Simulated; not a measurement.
# NiO2 monolayer: parallel and opposed starts

Aim: find out whether NiO2 monolayer keeps magnetic moments.

Calculated with an electronic-structure code; PBE with U = 5.4 eV on Ni d, ortho-atomic projectors; plane waves, U on orthogonalised atomic orbitals unless named otherwise, collinear spin, no spin–orbit coupling.

Most raw output is cut from this account.

## (1) Set-up

The cell holds 3 atoms: 1 Ni and 2 O. Cell: a = 2.815 Å, b = 2.814 Å, c = 17.091 Å, α = 90.0°, β = 90.0°, γ = 120.0°. It derives from NiO2. one layer cut from the bulk crystal, unrelaxed, 15 A of vacuum. Vacuum lies along c.

## (2) Probe run

One run in the crystal's own cell, under PBE with U = 5.4 eV on Ni d, ortho-atomic projectors, shows which elements keep a moment. Transition or f elements with 0.3 μB or more enter the spin model; moments induced on other atoms do not.

File input.yaml:

```yaml
crystal:
  lattice:
    - [2.814635362, -2.09e-07, 0.0]
    - [-1.406782362, 2.437236791, 0.0]
    - [0.0, 0.0, 17.090691]
  atoms:
    - { symbol: Ni, position: [0.0, 0.0, 0.5], spin: 2.0 }
    - { symbol: O, position: [0.676312, 0.338156, 0.561165] }
    - { symbol: O, position: [0.323688, 0.661844, 0.438835] }
magnetization:
  spin_polarized: true
kpoints:
  mp_grid: { grid: [10, 10, 1] }
hamiltonian:
  xc: pbe
  hubbard:
    sites: [{ species: Ni, l: d, u_eff: 5.4 }]
    projectors: ortho-atomic
scf:
  occupations: { method: fermi_dirac, width: 0.05 }
output:
  eigenvalues: true
```

The run is started by

```
$ dft run input.yaml --threads 4 --pin off --max-ram 8192MiB --backend cpu --events-out ev --progress --plain --runs-dir out
```

It took 23 s on 4 threads of Arm Neoverse V1, shared host; peak memory 0.61 GiB; 88 s of CPU time.

No atom keeps a moment above 0.05 μB.

The run ends non-magnetic; no element reaches 0.3 μB.

## (3) Parallel start

The parallel start is run again with a narrower occupation width, which is kinder to small moments.

input.yaml: that of step 2 with these lines changed.

```diff
@@ -19,3 +19,3 @@
 scf:
-  occupations: { method: fermi_dirac, width: 0.05 }
+  occupations: { method: fermi_dirac, width: 0.04 }
 output:
```

The job ended after 19 s (4 threads; peak memory 0.61 GiB).

No atom keeps a moment above 0.05 μB.

The run ends non-magnetic.

## (4) Compensated q=(0,1/2,0) +− start

Some crystals lose a parallel moment but keep an opposed one, so this pattern is tried.

input.yaml, the sections that differ from step 3:

```yaml
crystal:
  lattice:
    - [2.814635362, -2.09e-07, 0.0]
    - [-2.813564724, 4.874473582, 0.0]
    - [0.0, 0.0, 17.090691]
  atoms:
    - { symbol: Ni, position: [0.0, 0.0, 0.5], spin: 2.0 }
    - { symbol: Ni, position: [0.0, 0.5, 0.5], spin: -2.0 }
    - { symbol: O, position: [0.676312, 0.169078, 0.561165] }
    - { symbol: O, position: [0.676312, 0.669078, 0.561165] }
    - { symbol: O, position: [0.323688, 0.330922, 0.438835] }
    - { symbol: O, position: [0.323688, 0.830922, 0.438835] }
kpoints:
  mp_grid: { grid: [10, 5, 1] }
output:
  eigenvalues: true
  write_density: true
  write_potential: true
  elf: true
  volumetric_format: npy
# magnetization, hamiltonian, scf: as in step 3
```

Run time: 40 s. Hardware: 4 threads; peak memory 0.95 GiB; 2.6 min of CPU time.

No atom keeps a moment above 0.05 μB.

The run ends non-magnetic.

## (5) Compensated q=(1/2,0,0) +− start

This run holds the same structure in another cell (a 2.815 → 5.629 Å, b 5.628 → 2.814 Å).

input.yaml, the sections that differ from step 4:

```yaml
crystal:
  lattice:
    - [5.629270724, -4.18e-07, 0.0]
    - [-1.406782362, 2.437236791, 0.0]
    - [0.0, 0.0, 17.090691]
  atoms:
    - { symbol: Ni, position: [0.0, 0.0, 0.5], spin: 2.0 }
    - { symbol: Ni, position: [0.5, 0.0, 0.5], spin: -2.0 }
    - { symbol: O, position: [0.338156, 0.338156, 0.561165] }
    - { symbol: O, position: [0.838156, 0.338156, 0.561165] }
    - { symbol: O, position: [0.161844, 0.661844, 0.438835] }
    - { symbol: O, position: [0.661844, 0.661844, 0.438835] }
kpoints:
  mp_grid: { grid: [5, 10, 1] }
output:
  eigenvalues: true
# magnetization, hamiltonian, scf: as in step 4
```

Elapsed: 37 s, on 4 threads; peak memory 0.85 GiB; 2.4 min of CPU time.

No atom keeps a moment above 0.05 μB.

The run ends non-magnetic.

## (6) Outcome

- start “parallel +”: non-magnetic
- start “compensated q=(0,1/2,0) +−”: non-magnetic
- start “compensated q=(1/2,0,0) +−”: non-magnetic

What this shows: NiO2 monolayer keeps no moment at this level from any start that finished.

[Logs and program files are shortened in this print: banners, set-up blocks, solver, clock and traceback lines can be left out without a mark of their own.]

[Logs are printed without paths, hosts, clocks, repeated set-up lines and the standing remarks that a program may print on its own settings, such as how far it seeks lower states.]

[Hosts, paths, dates, database ids (printed as entryN), source tags and the programs' standing remarks are cut or masked in the printed files.]

[Where a cell is said to come from a database of computed structures, the database is the Materials Project.]
